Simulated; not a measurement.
# Calculated records

### A hypothetical structure for PtPb3S

The structure is cubic, space group Pm-3m (No. 221). The conventional cell has a = 5.379 Å, b = 5.379 Å, c = 5.379 Å, α = 90.00°, β = 90.00°, γ = 90.00°. Nearest to Pb lie 2 S at 2.69 Å. Nearest to Pt lie 12 Pb at 3.80 Å. Nearest to S lie 6 Pb at 2.69 Å. Farther neighbours and most contacts between anions are not listed.

```xyz
5
Lattice="5.3788 0.0000 0.0000 0.0000 5.3788 0.0000 0.0000 0.0000 5.3788" Properties=species:S:1:pos:R:3 pbc="T T T"
Pb    2.6894    2.6894    0.0000
Pb    2.6894    0.0000    2.6894
Pb    0.0000    2.6894    2.6894
Pt    0.0000    0.0000    0.0000
S     2.6894    2.6894    2.6894
```

```
method               : DFT, r2SCAN, plane-wave PAW, files of the set soft_1, scalar-relativistic, no spin, cell and ions relaxed at zero pressure; PAW set soft_1
program              : unnamed code
settings             : cutoff 500 eV, 6×6×6 k-mesh, Fermi-Dirac occupations, smearing width 0.05 eV, PAW set soft 1
cost                 : 1 run, 20 s in all on 4 threads of Intel Xeon 6975P-C (Granite Rapids), shared host (the runs of this entry)
notes                : Spin-orbit coupling is left out, which can matter for elements this heavy. The runs have no spin, and magnetism wasn’t tested.
space group, relaxed : Pm-3m
conventional cell    : a = 5.379, b = 5.379, c = 5.379 Å; α = 90.0°, β = 90.0°, γ = 90.0°
volume per atom      : 31.12 Å³ (guess 21.14)
```

PtPb3S relaxes to Pm-3m with a = 5.379, b = 5.379 and c = 5.379 Å. The guessed volume was 32 % too small.

[Logs are printed without paths, hosts, clocks, repeated set-up lines and the standing remarks that a program may print on its own settings, such as how far it seeks lower states.]

[Hosts, paths, dates, database ids (printed as entryN), source tags and the programs' standing remarks are cut or masked in the printed files.]
